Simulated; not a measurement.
Entries from a set of simulations; values are calculated unless marked as measured.

1T-CdF2 monolayer in a perpendicular field. The cell holds 3 atoms: 2 F and 1 Cd. Cell: a = 3.533 Å, b = 3.533 Å, c = 20.011 Å, α = 90.0°, β = 90.0°, γ = 120.0°. Vacuum lies along c. The calculation used plane-wave DFT, PBE-D3(BJ), built-in PAW (set soft_1); PAW set soft_1 (and 1 further level or step), with cutoff 420 eV, 18×18×1 k-mesh, smearing width 0.02585 eV, 1 layers, stack 1T-CdF2 monolayer, PAW set soft 1 in one of its runs. The gap without field is 3.88 eV. The ionisation energy, upper face is 8.81 eV, the electron affinity, upper face is 4.93 eV and the equivalent conductor thickness, atoms held is 2.36 Å. It took 4 runs, 1.9 min in all on 2 threads of Intel Xeon Platinum 8375C at 2.90GHz (Ice Lake), shared host (the runs of this entry). The induced dipole equals that of a perfect conductor 2.36 Å thick, while the outer atoms lie 2.01 Å apart; an out-of-plane ε follows only once a thickness t is chosen, by 1 − 1/ε = 2.36 Å / t. The gap stays within 0.01 eV of 3.88 eV over the fields run, up to 0.1 V/Å in size. The program's warnings: xc potential rough in thin density. Semilocal functionals give gaps that are too small, and excitons are not included. Spin-orbit coupling is left out, which matters for the bands of elements this heavy.

```xyz
3
Lattice="3.5327 0.0000 0.0000 -1.7664 3.0594 0.0000 0.0000 0.0000 20.0114" Properties=species:S:1:pos:R:3
F     1.7664    1.0198    9.0000
Cd    0.0000    0.0000   10.0057
F     0.0000    2.0396   11.0114
```

1T-CrTe2 monolayer in a perpendicular field. The cell holds 3 atoms: 2 Te and 1 Cr. Its edges and angles: a = 3.627 Å, b = 3.627 Å, c = 21.350 Å, α = 90.0°, β = 90.0°, γ = 120.0°. Vacuum lies along c. The calculation used plane-wave DFT, PBE-D3(BJ), built-in PAW (set soft_1); PAW set soft_1 (and 1 further level or step), with cutoff 420 eV, 18×18×1 k-mesh, smearing width 0.02585 eV, collinear spin, 1 layers, stack 1T-CrTe2 monolayer, PAW set soft 1, starting moments -0.13 2.61 -0.13 μB in one of its runs. The gap without field is none and the work function, upper face is 5.02 eV. The equivalent conductor thickness, atoms held is 6.07 Å. It took 4 runs, 4.6 min in all on 2 threads of Intel Xeon Platinum 8375C at 2.90GHz (Ice Lake), shared host (the runs of this entry). The induced dipole equals that of a perfect conductor 6.07 Å thick, while the outer atoms lie 3.35 Å apart. There is no gap over 0.03 eV, with or without the field. For an open d or f shell that can be the fault of a semilocal functional without a Hubbard term. The run is spin-polarised, with a total moment of 2.45 μB a cell (absolute 3.29). The program's warnings: xc potential rough in thin density. Spin-orbit coupling is left out, which matters for the bands of elements this heavy.

[Logs are printed without paths, hosts, clocks, repeated set-up lines and the standing remarks that a program may print on its own settings, such as how far it seeks lower states.]

[Hosts, paths, dates, database ids (printed as entryN), source tags and the programs' standing remarks are cut or masked in the printed files.]

[Maps of the electrostatic potential energy from the program leave out the sawtooth potential of an applied field or a dipole correction, so their vacuum need not be flat; planar profiles and work functions include it.]
